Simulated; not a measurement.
# Carriers in Zn2SeS ([001] superlattice of 4 + 4 monolayers, cell built by hand)

How do electrons and holes move in Zn2SeS ([001] superlattice of 4 + 4 monolayers, cell built by hand)? Find the band edges, their curvature and the transport coefficients against doping.

Main program and level: unnamed code; DFT r2SCAN, scalar-relativistic, plane waves, PAW; PAW set soft_1.

The structure was built from a prototype and need not be the compound's stable phase.

## 1. The starting structure

The structure is tetragonal, space group P-4m2 (No. 115). The conventional cell has a = 3.917 Å, b = 3.917 Å, c = 22.160 Å, α = 90.00°, β = 90.00°, γ = 90.00°. Nearest to Zn lie 2 Se at 2.40 Å and 2 S at 2.40 Å. Se has 4 Zn at 2.40 Å nearest. Nearest to Zn lie 4 Se at 2.40 Å. Zn has 4 Se at 2.40 Å nearest. Nearest to S lie 4 Zn at 2.40 Å. Farther neighbours and most contacts between anions are not listed.

## 2. A first look on a coarse mesh

A coarse mesh with broad smearing shows cheaply whether there is a gap and how far the cell is from rest. The later settings follow from it.

Contents of input.yaml:

```yaml
crystal:
  lattice:
    - [3.917372, 0.0, 0.0]
    - [0.0, 3.917372, 0.0]
    - [0.0, 0.0, 22.16]
  atoms:
    - { symbol: Zn, position: [0.0, 0.0, 0.75] }
    - { symbol: Se, position: [0.0, 0.5, 0.8125] }
    - { symbol: Zn, position: [0.5, 0.5, 0.875] }
    - { symbol: Se, position: [0.5, 0.0, 0.9375] }
    - { symbol: Zn, position: [0.0, 0.0, 0.0] }
    - { symbol: Se, position: [0.0, 0.5, 0.0625] }
    - { symbol: Zn, position: [0.5, 0.5, 0.125] }
    - { symbol: Se, position: [0.5, 0.0, 0.1875] }
    - { symbol: Zn, position: [0.0, 0.0, 0.25] }
    - { symbol: S, position: [0.0, 0.5, 0.3125] }
    - { symbol: Zn, position: [0.5, 0.5, 0.375] }
    - { symbol: S, position: [0.5, 0.0, 0.4375] }
    - { symbol: Zn, position: [0.0, 0.0, 0.5] }
    - { symbol: S, position: [0.0, 0.5, 0.5625] }
    - { symbol: Zn, position: [0.5, 0.5, 0.625] }
    - { symbol: S, position: [0.5, 0.0, 0.6875] }
kpoints:
  mp_grid: { grid: [6, 6, 1] }
hamiltonian:
  xc: r2scan
  pseudopotentials: { kind: paw, paw: { folder: soft_1 } }
scf:
  occupations: { method: gaussian, width: 0.1 }
output:
  forces: true
  stress: true
  eigenvalues: true
```

Started as:

```console
$ dft run input.yaml --threads 4 --pin off --max-ram 10240MiB --backend cpu --events-out ev --progress --plain --runs-dir out
```

Numbers of over 12 decimals in the logs are rounded to 6 here.

The log of the run:

```text
Engine: dft, x86_64-unknown-linux-gnu
Pseudopotentials: kind: paw
Pseudopotential: Zn, paw, valence charge 12, recommended cutoff 500 eV (meta_gga), soft_1/Zn.paw
Pseudopotential: Se, paw, valence charge 16, recommended cutoff 500 eV (meta_gga), soft_1/Se.paw
Pseudopotential: S, paw, valence charge 6, recommended cutoff 500 eV (meta_gga), soft_1/S.paw
Functional definition: r2SCAN
  parameter k0 = 0.174
  parameter k1 = 0.065
  parameter a1 = 4.9479
  exchange = r2scan_x(k0 = k0, k1 = k1, a1 = a1)
  correlation = r2scan_c
Crystal: 16 atoms, lattice volume = 340.063 Å³
Basis set: ecut = 500 eV, 8569 PW (Γ), exchange–correlation on 120×120×648 points (64 copies of the dense FFT grid, shifted against one another)
Bands: 111, of which v1, the nominal top of the filled ones, is band 92 counted from 1 (91 counted from 0)
Symmetry: 8 space group operations
Space group: P-4m2 (ITA 115), of the structure as read, at distance tolerance 7.0e-5 Å
k-points: 10 of 36
Non-local potential: Zn, projectors of the file, l = 0: 2, l = 1: 2, l = 2: 3, l = 3: 1
Non-local potential: Se, projectors of the file, l = 0: 2, l = 1: 2, l = 2: 3, l = 3: 1
Non-local potential: S, projectors of the file, l = 0: 2, l = 1: 2, l = 2: 1
PAW form: soft (Blöchl's): semilocal exchange-correlation on the pseudo side does not see the compensation charge
PAW frozen core: Zn, regenerated for the run's functional (the file was generated under x = pbe(κ = 0.804, μ = 0.219515), c = pbe(β = 0.066725))
PAW frozen core: Se, regenerated for the run's functional (the file was generated under x = pbe(κ = 0.804, μ = 0.219515), c = pbe(β = 0.066725))
PAW frozen core: S, regenerated for the run's functional (the file was generated under x = pbe(κ = 0.804, μ = 0.219515), c = pbe(β = 0.066725))
PAW one-centre angular grid: Zn, 590 points (default); XC on 160 Gauss nodes
PAW one-centre angular grid: Se, 590 points (default); XC on 160 Gauss nodes
PAW one-centre angular grid: S, 302 points (default); XC on 160 Gauss nodes
Initial density: superposition of atomic densities (chi_scale 0.1, normalization cell, long waves of neutral atoms (reshape's long-wave potential 2.36 eV rms, cloud 2.42 Å wide))
Initial wavefunctions: pseudopotential atomic-orbital guess
Functional: x = r2scan, c = r2scan; τ floored in thin density (d = 2e-4 eV/Å³)
SCF iter   1: F=—  HF=-52157.195932 eV  |F-HF|=—  |Δ(HF+E_count)|=         —  Δρ=6.63e-2  dr2=8.27e0  dr2_τ=7.34e-2  ethr=3.10e-3  ⟨swp⟩=8.4  Hψ=5221  notcnv=0  defer=7
preconditioner: auto → Resta (q_TF=auto, 2.463 Å⁻¹)  ε∞=4.9  [insulator: Δε(μ)=1.840 eV  Ē_g=12.225 eV  σ=0.100 eV  W_gap=1.00  n_scr=96 (ndim 8)  ℏωp=24.2 eV  f_vac=0.015  D(μ)=0.00/eV (n_scr^D=0)  ε∞_Penn≈4.9]
SCF iter   2: F=—  HF=-52155.602707 eV  |F-HF|=—  |Δ(HF+E_count)|=    1.59e0  Δρ=1.95e-2  dr2=9.35e-1  dr2_τ=1.67e-2  ethr=3.10e-3  ⟨swp⟩=2.4  Hψ=1999  notcnv=0  defer=119
SCF iter   3: F=—  HF=-52155.454988 eV  |F-HF|=—  |Δ(HF+E_count)|=   1.48e-1  Δρ=1.38e-2  dr2=4.36e-1  dr2_τ=3.35e-3  ethr=5.08e-4  ⟨swp⟩=2.0  Hψ=1939  notcnv=0  defer=71
automatic band count: iteration 3 solves 106 bands in place of 111: the levels show a gap, and the empty bands left out lie too high to hold charge; the band table lists the bands solved (type scf.n_extra_bands for more)
SCF iter   4: F=—  HF=-52155.446126 eV  |F-HF|=—  |Δ(HF+E_count)|=   8.86e-3  Δρ=4.38e-3  dr2=4.30e-2  dr2_τ=4.01e-4  ethr=2.37e-4  ⟨swp⟩=2.0  Hψ=1698  notcnv=0  defer=71
SCF iter   5: F=—  HF=-52155.457287 eV  |F-HF|=—  |Δ(HF+E_count)|=   1.12e-2  Δρ=1.15e-3  dr2=3.09e-3  dr2_τ=1.27e-4  ethr=2.34e-5  ⟨swp⟩=2.0  Hψ=1778  notcnv=0  defer=71
SCF iter   6: F=—  HF=-52155.457419 eV  |F-HF|=—  |Δ(HF+E_count)|=   1.32e-4  Δρ=5.51e-4  dr2=6.31e-4  dr2_τ=6.98e-6  ethr=1.68e-6  ⟨swp⟩=2.0  Hψ=1809  notcnv=0  defer=71
SCF iter   7: F=—  HF=-52155.457596 eV  |F-HF|=—  |Δ(HF+E_count)|=   1.77e-4  Δρ=3.37e-4  dr2=2.23e-4  dr2_τ=2.63e-6  ethr=3.43e-7  ⟨swp⟩=2.0  Hψ=1803  notcnv=0  defer=71
SCF iter   8: F=—  HF=-52155.457532 eV  |F-HF|=—  |Δ(HF+E_count)|=   6.38e-5  Δρ=9.25e-5  dr2=1.57e-5  dr2_τ=2.12e-7  ethr=1.21e-7  ⟨swp⟩=2.0  Hψ=1627  notcnv=0  defer=71
SCF iter   9: F=—  HF=-52155.457598 eV  |F-HF|=—  |Δ(HF+E_count)|=   6.59e-5  Δρ=3.93e-5  dr2=2.39e-6  dr2_τ=3.51e-8  ethr=8.55e-9  ⟨swp⟩=2.0  Hψ=1894  notcnv=0  defer=71
SCF iter  10: F=—  HF=-52155.457599 eV  |F-HF|=—  |Δ(HF+E_count)|=   1.57e-6  Δρ=1.01e-5  dr2=1.69e-7  dr2_τ=4.32e-9  ethr=1.30e-9  ⟨swp⟩=2.0  Hψ=1887  notcnv=0  defer=71
SCF iter  11: F=-52155.457600 eV  HF=-52155.457600 eV  |F-HF|=7.82e-8  |Δ(HF+E_count)|=   1.83e-7  Δρ=5.19e-6  dr2=5.00e-8  dr2_τ=4.90e-10  ethr=5.43e-11  ⟨swp⟩=12.1  Hψ=5110  notcnv=0
SCF 1 converged in 11 iterations: F = -52155.457600 eV  dr2 = 5.00e-8
  greatest PAW one-centre occupation: 1.000 electrons in one spin orbital (limit 2), on the Se atom at site 3 (counted from 0), in its partial waves of l = 2
SCF converged after 11 iterations
Free energy (F): -52155.457600 eV
Harris-Foulkes:  -52155.457600 eV  (|F-HF|=7.82e-8)
Internal energy: -52155.457600 eV  (E = F + TS)
E sigma→0 (E₀):  -52155.457600 eV
Fermi energy:    7.016404 eV
--- Per-component energies (eV) ---
  E_band       = -1650.656795
  E_kinetic    = 2033.966196
  E_local      = -37506.168280  (includes V_loc(G=0)·N_el)
  E_nonlocal   = 5333.285176
  E_hartree    = 16958.771346
  E_xc         = -1217.343914
  E_vxc        = -1153.971961  (∫ρ·V_xc dr)
  E_paw        = -26366.236113  (= ΣΔE_a)
  E_vpaw       = -4332.126790  (= ΣTr[D̂ρ^β])
  E_aug_tail   = 0.000561  (compensation charges beyond the density's cutoff)
  E_vtau       = 56.811647  (kinetic-family band-sum trace: ∫τ·v_τ [+ j·A + Jᵃ·Aᵃ] dr)
  E_ewald      = -11382.773530
  E_core_change = -8.959042  (= ΣΔE_core)
  E_smearing   = -0.000000  (= −TS)
  E_closure    = 0.000000  (closes the sum)
  Σ components = -52155.457600   (vs F -52155.457600, Δ=0.00e0)
--- Forces (eV/Å), atoms counted from 1 ---
  atom   1  Zn     0.00000000     0.00000000    -0.73835429
  atom   2  Se     0.00000000     0.00000000    -0.12638073
  atom   3  Zn     0.00000000     0.00000000    -0.01370383
  atom   4  Se    -0.00000000     0.00000000    -0.00178415
  atom   5  Zn     0.00000000     0.00000000     0.00000000
  atom   6  Se     0.00000000     0.00000000     0.00178415
  atom   7  Zn     0.00000000     0.00000000     0.01370383
  atom   8  Se     0.00000000     0.00000000     0.12638073
  atom   9  Zn     0.00000000     0.00000000     0.73835429
  atom  10  S      0.00000000     0.00000000     0.10662271
  atom  11  Zn     0.00000000     0.00000000     0.01318421
  atom  12  S      0.00000000     0.00000000     0.00106030
  atom  13  Zn    -0.00000000     0.00000000     0.00000000
  atom  14  S      0.00000000     0.00000000    -0.00106030
  atom  15  Zn    -0.00000000     0.00000000    -0.01318421
  atom  16  S      0.00000000     0.00000000    -0.10662271
  max |Σ_I F_I| component: 1.11e-16 eV/Å
--- Stress (GPa, compression-positive) ---
       -0.127361       0.000000       0.000000
        0.000000      -0.127361       0.000000
        0.000000       0.000000      -0.187097
  P = ⅓ Tr σ = -0.1473 GPa (-1.473 kbar)
--- Band table (eV; the first three rows and the last of 10) ---
  k-point 0: bands = [... 88 lower, 5.4573, 5.8708, 5.9181, 5.9181, 8.1115, 9.3367, 9.3369, 9.3705, ... 10 higher]
  k-point 1: bands = [... 88 lower, 5.4426, 5.5484, 5.6117, 5.8362, 9.1071, 9.4688, 9.4997, 9.7952, ... 10 higher]
  k-point 2: bands = [... 88 lower, 5.0880, 5.2501, 5.3309, 5.5459, 9.5357, 9.5552, 9.7245, 9.7343, ... 10 higher]
  k-point 9: bands = [... 88 lower, 3.6288, 3.6299, 3.6299, 3.6310, 9.3790, 9.3790, 10.0166, 10.0318, ... 10 higher]
```

Run time: 91 s. Hardware: 4 threads of Intel Xeon at 2.50GHz (Skylake/Cascade Lake), shared host; peak memory 1.7 GiB.

The column dr2 measures how far the density is from self-consistency, as an energy; F and HF (Harris–Foulkes) agree once it is small.

This step gave:

```yaml
free_energy: -52155.4576 eV
pressure: -0.1473 GPa
energy_per_atom: -3259.7161 eV
volume_per_atom: 21.25 Å³/atom
vbm_k: 0, 0, 0
cbm_k: 0, 0, 0
gap_on_the_ground_state_mesh: 2.193 eV
direct_gap_on_the_ground_state_mesh: 2.193 eV
```

Force by atom:

| atom | x (eV/Å) | y (eV/Å) | z (eV/Å) | size |
| --- | --- | --- | --- | --- |
| Zn1 | 0.000 | 0.000 | -0.738 | 0.738 |
| Se2 | 0.000 | 0.000 | -0.126 | 0.126 |
| Zn3 | 0.000 | 0.000 | -0.014 | 0.014 |
| Se4 | 0.000 | 0.000 | -0.002 | 0.002 |
| Zn5 | 0.000 | 0.000 | 0.000 | 0.000 |
| Se6 | 0.000 | 0.000 | 0.002 | 0.002 |
| Zn7 | 0.000 | 0.000 | 0.014 | 0.014 |
| Se8 | 0.000 | 0.000 | 0.126 | 0.126 |
| Zn9 | 0.000 | 0.000 | 0.738 | 0.738 |
| S10 | 0.000 | 0.000 | 0.107 | 0.107 |
| Zn11 | 0.000 | 0.000 | 0.013 | 0.013 |
| S12 | 0.000 | 0.000 | 0.001 | 0.001 |
| Zn13 | 0.000 | 0.000 | 0.000 | 0.000 |
| S14 | 0.000 | 0.000 | -0.001 | 0.001 |
| Zn15 | 0.000 | 0.000 | -0.013 | 0.013 |
| S16 | 0.000 | 0.000 | -0.107 | 0.107 |

The cell starts near rest (-0.1 GPa), and the mesh shows a gap of 2.19 eV.

## 3. Rough relaxation

The start is far from rest, so a rough relaxation on the coarse mesh comes first.

Changes to input.yaml since step 2:

```diff
@@ -33 +33,6 @@
   eigenvalues: true
+relax:
+  adjacent_minimum: "off"
+  f_tol: 0.05
+  max_steps: 80
+  cell: { stress_tol: 0.5 }
```

The log of the run:

```text
[...]
Crystal: 16 atoms, lattice volume = 340.063 Å³
Basis set: ecut = 500 eV, 8569 PW (Γ), exchange–correlation on 120×120×648 points (64 copies of the dense FFT grid, shifted against one another)
Bands: 111, of which v1, the nominal top of the filled ones, is band 92 counted from 1 (91 counted from 0)
Symmetry: 8 space group operations
[...]
k-points: 10 of 36
[...]
SCF iter   1: F=—  HF=-52157.195932 eV  |F-HF|=—  |Δ(HF+E_count)|=         —  Δρ=6.63e-2  dr2=8.27e0  dr2_τ=7.34e-2  ethr=3.10e-3  ⟨swp⟩=8.4  Hψ=5221  notcnv=0  defer=7
[...]
SCF iter  11: F=-52155.457600 eV  HF=-52155.457600 eV  |F-HF|=7.81e-8  |Δ(HF+E_count)|=   1.86e-7  Δρ=5.19e-6  dr2=5.00e-8  dr2_τ=4.89e-10  ethr=5.43e-11  ⟨swp⟩=12.9  Hψ=6120  notcnv=0
SCF 1 converged in 11 iterations: F = -52155.457600 eV  dr2 = 5.00e-8
[...]
relax step   1: F+E_penalty+E_count = -52155.45759960 eV  Δ(F+E_penalty+E_count) = +0.000e0 eV  max|allowed force component| = 7.384e-1 eV/Å  Δτ_max = 0.0000 Å  P = -0.147 GPa  Ω = 340.063 Å³  (11 SCF iters, dr2 threshold 1.00e-7 eV, accepted)
Crystal: 16 atoms, lattice volume = 339.553 Å³
Basis set: ecut = 500 eV, 8553 PW (Γ), exchange–correlation on 120×120×648 points (64 copies of the dense FFT grid, shifted against one another)
[...]
iter 1 solved again at ethr=2.43e-4 eV; its pass at ethr=3.10e-3 eV (dr2=4.47e-1 eV) is discarded
[...]
SCF iter   8: F=-52155.701275 eV  HF=-52155.701275 eV  |F-HF|=7.20e-7  |Δ(HF+E_count)|=   2.36e-6  Δρ=1.97e-5  dr2=1.16e-6  dr2_τ=2.13e-8  ethr=8.70e-10  ⟨swp⟩=9.7  Hψ=6293  notcnv=0
SCF 2 converged in 8 iterations: F = -52155.701275 eV  dr2 = 1.16e-6
[...]
relax step   2: F+E_penalty+E_count = -52155.70127454 eV  Δ(F+E_penalty+E_count) = -2.437e-1 eV  max|allowed force component| = 2.787e-1 eV/Å  Δτ_max = 0.1944 Å  P = -0.300 GPa  Ω = 339.553 Å³  energy of the carried Pulay correction = +1.482e-4 eV  (8 SCF iters, dr2 threshold 1.60e-6 eV, accepted)
Crystal: 16 atoms, lattice volume = 337.568 Å³
Basis set: ecut = 500 eV, 8505 PW (Γ), exchange–correlation on 120×120×648 points (64 copies of the dense FFT grid, shifted against one another)
[...]
SCF iter   8: F=-52155.736854 eV  HF=-52155.736854 eV  |F-HF|=4.92e-8  |Δ(HF+E_count)|=   2.84e-7  Δρ=6.45e-6  dr2=1.21e-7  dr2_τ=3.56e-9  ethr=8.70e-10  ⟨swp⟩=5.2  Hψ=4526  notcnv=0
SCF 3 converged in 8 iterations: F = -52155.736854 eV  dr2 = 1.21e-7
[...]
relax step   3: F+E_penalty+E_count = -52155.73685373 eV  Δ(F+E_penalty+E_count) = -3.558e-2 eV  max|allowed force component| = 1.795e-2 eV/Å  Δτ_max = 0.1048 Å  P = +0.062 GPa  Ω = 337.568 Å³  energy of the carried Pulay correction = +7.271e-4 eV  (8 SCF iters, dr2 threshold 1.60e-6 eV, accepted)
[...]
SCF iter   4: F=-52155.736119 eV  HF=-52155.736119 eV  |F-HF|=3.30e-9  |Δ(HF+E_count)|=   1.63e-8  Δρ=1.30e-6  dr2=3.46e-9  dr2_τ=5.24e-11  ethr=8.70e-12  ⟨swp⟩=7.9  Hψ=4962  notcnv=0
SCF 4 converged in 4 iterations: F = -52155.736119 eV  dr2 = 3.46e-9
relax step   4: F+E_penalty+E_count = -52155.73611877 eV  Δ(F+E_penalty+E_count) = +7.350e-4 eV  max|allowed force component| = 1.798e-2 eV/Å  Δτ_max = 0.0000 Å  P = +0.060 GPa  Ω = 337.568 Å³  stress off target by 9.85e-2 GPa  SCF on the basis re-selected at this cell (its energy is not comparable with the rows above)  (4 SCF iters)
basis re-selected at this cell: Δ(F+E_penalty+E_count) = +7.350e-4 eV, ΔP = -0.003 GPa vs the last step (what re-selecting the basis moved, of the pressure what is left beyond the Pulay correction that the steps carried, after the strain that the cell walked since its last selection, with what the two solves' SCF thresholds leave and, on support functions, any second-order correction that the steps lacked; it is no m [...]
SCF converged after 4 iterations
Free energy (F): -52155.736119 eV
[...]
Internal energy: -52155.736119 eV  (E = F + TS)
E sigma→0 (E₀):  -52155.736119 eV
Fermi energy:    7.171404 eV
[...]
--- Forces (eV/Å), atoms counted from 1 ---
  atom   1  Zn    -0.00000000     0.00000000    -0.00855150
  atom   2  Se     0.00000000    -0.00000000     0.00677714
  atom   3  Zn    -0.00000000     0.00000000    -0.00942467
  atom   4  Se     0.00000000    -0.00000000     0.00469087
  atom   5  Zn    -0.00000000     0.00000000     0.00000000
  atom   6  Se     0.00000000    -0.00000000    -0.00469087
  atom   7  Zn    -0.00000000     0.00000000     0.00942467
  atom   8  Se     0.00000000    -0.00000000    -0.00677714
  atom   9  Zn    -0.00000000     0.00000000     0.00855150
  atom  10  S      0.00000000    -0.00000000    -0.01798279
  atom  11  Zn    -0.00000000     0.00000000     0.00647412
  atom  12  S      0.00000000    -0.00000000    -0.00493791
  atom  13  Zn    -0.00000000     0.00000000     0.00000000
  atom  14  S      0.00000000    -0.00000000     0.00493791
  atom  15  Zn    -0.00000000     0.00000000    -0.00647412
  atom  16  S      0.00000000    -0.00000000     0.01798279
  max |Σ_I F_I| component: 8.42e-16 eV/Å
--- Stress (GPa, compression-positive) ---
        0.098534       0.000000      -0.000000
        0.000000       0.098534       0.000000
       -0.000000       0.000000      -0.018532
  P = ⅓ Tr σ = 0.0595 GPa (0.595 kbar)
--- Band table (eV; the first three rows and the last of 10) ---
  k-point 0: bands = [... 88 lower, 5.6471, 5.9453, 6.1186, 6.1186, 8.2209, 9.3750, 9.4814, 9.5136, ... 15 higher]
  k-point 1: bands = [... 88 lower, 5.6447, 5.6476, 5.6791, 6.0601, 9.2392, 9.5634, 9.6009, 9.8431, ... 15 higher]
  k-point 2: bands = [... 88 lower, 5.1686, 5.2927, 5.5959, 5.8446, 9.6099, 9.6445, 9.8134, 9.8296, ... 15 higher]
  k-point 9: bands = [... 88 lower, 3.7053, 3.7101, 3.7744, 3.7744, 9.4721, 9.4721, 10.0880, 10.0911, ... 15 higher]
--- Relaxed structure (3 steps of the walk, 3 accepted, 1 SCFs on fresh bases) ---
  F+E_penalty+E_count = -52155.73611877 eV   max|allowed force component| = 1.798e-2 eV/Å   (the final SCF, on the basis selected at the relaxed cell)
  cell:  # Å, volume = 337.5680 Å³
    - [3.907832584473, 0.0, 0]
    - [0.0, 3.907832584473, 0.0]
    - [0, 0.0, 22.104941]
  atoms:
    - { symbol: Zn, position: [0, 0.0, 0.736495] }
    - { symbol: Se, position: [0, 0.500000, 0.802367] }
    - { symbol: Zn, position: [0.500000, 0.500000, 0.868210] }
    - { symbol: Se, position: [0.500000, 0.0, 0.934087] }
    - { symbol: Zn, position: [0, 0.0, -2.3484523591743775e-19] }
    - { symbol: Se, position: [0, 0.500000, 0.065913] }
    - { symbol: Zn, position: [0.500000, 0.500000, 0.131790] }
    - { symbol: Se, position: [0.500000, 0.0, 0.197633] }
    - { symbol: Zn, position: [0, 0.0, 0.263505] }
    - { symbol: S, position: [0, 0.500000, 0.322780] }
    - { symbol: Zn, position: [0.500000, 0.500000, 0.381894] }
    - { symbol: S, position: [0.500000, 0.0, 0.440963] }
    - { symbol: Zn, position: [0, 0.0, 0.500000] }
    - { symbol: S, position: [0, 0.500000, 0.559037] }
    - { symbol: Zn, position: [0.500000, 0.500000, 0.618106] }
    - { symbol: S, position: [0.500000, 0.0, 0.677220] }
```

Run time: 6.2 min. Hardware: 4 threads; peak memory 1.8 GiB; 11 min of CPU time.

Step by step:

| step | energy less that of the first step (eV) | largest force component (eV/Å) | pressure (GPa) | volume (Å³) |
| --- | --- | --- | --- | --- |
| 1 | 0.0000 | 0.7384 | -0.15 | 340.06 |
| 2 | -0.2437 | 0.2787 | -0.30 | 339.55 |
| 3 | -0.2793 | 0.0180 | 0.06 | 337.57 |
| 4* | -0.2785 | 0.0180 | 0.06 | 337.57 |

Relaxation steps marked * repeat the geometry before them on a plane-wave basis chosen anew for their cell, so energy and pressure can jump there.

Forces are held to the 8 operations that the run works with; a distortion that breaks them can't arise in this run.

| conventional cell, symmetrised | before | after | change |
| --- | --- | --- | --- |
| a (Å) | 3.917 | 3.908 | -0.2 % |
| b (Å) | 3.917 | 3.908 | -0.2 % |
| c (Å) | 22.160 | 22.105 | -0.2 % |
| volume (Å³/atom) | 21.25 | 21.10 | -0.7 % |

The atoms that moved most (Å, as changes of fractional coordinates times the final cell):

| atom | dx | dy | dz | length |
| --- | --- | --- | --- | --- |
| Zn1 | 0.000 | 0.000 | -0.299 | 0.299 |
| Zn9 | 0.000 | 0.000 | 0.299 | 0.299 |
| S16 | 0.000 | 0.000 | -0.227 | 0.227 |
| S10 | 0.000 | 0.000 | 0.227 | 0.227 |
| Se2 | 0.000 | 0.000 | -0.224 | 0.224 |
| Se8 | 0.000 | 0.000 | 0.224 | 0.224 |
| Zn15 | 0.000 | 0.000 | -0.152 | 0.152 |
| Zn11 | 0.000 | 0.000 | 0.152 | 0.152 |

This step gave:

- free energy: -52155.7361 eV
- pressure: 0.05951 GPa
- energy per atom: -3259.7335 eV
- volume per atom: 21.10 Å³/atom
- gap on the ground-state mesh: 2.102 eV
- direct gap on the ground-state mesh: 2.102 eV

The relaxation ends with a largest force component of 0.018 eV/Å and a pressure of 0.06 GPa.

(Part 1 of 3 ends here.)

[Launcher and loader lines and one remark on files are left out of these logs.]

[Logs are printed without paths, hosts, clocks, repeated set-up lines and the standing remarks that a program may print on its own settings, such as how far it seeks lower states.]

[Hosts, paths, dates, database ids (printed as entryN), source tags and the programs' standing remarks are cut or masked in the printed files.]
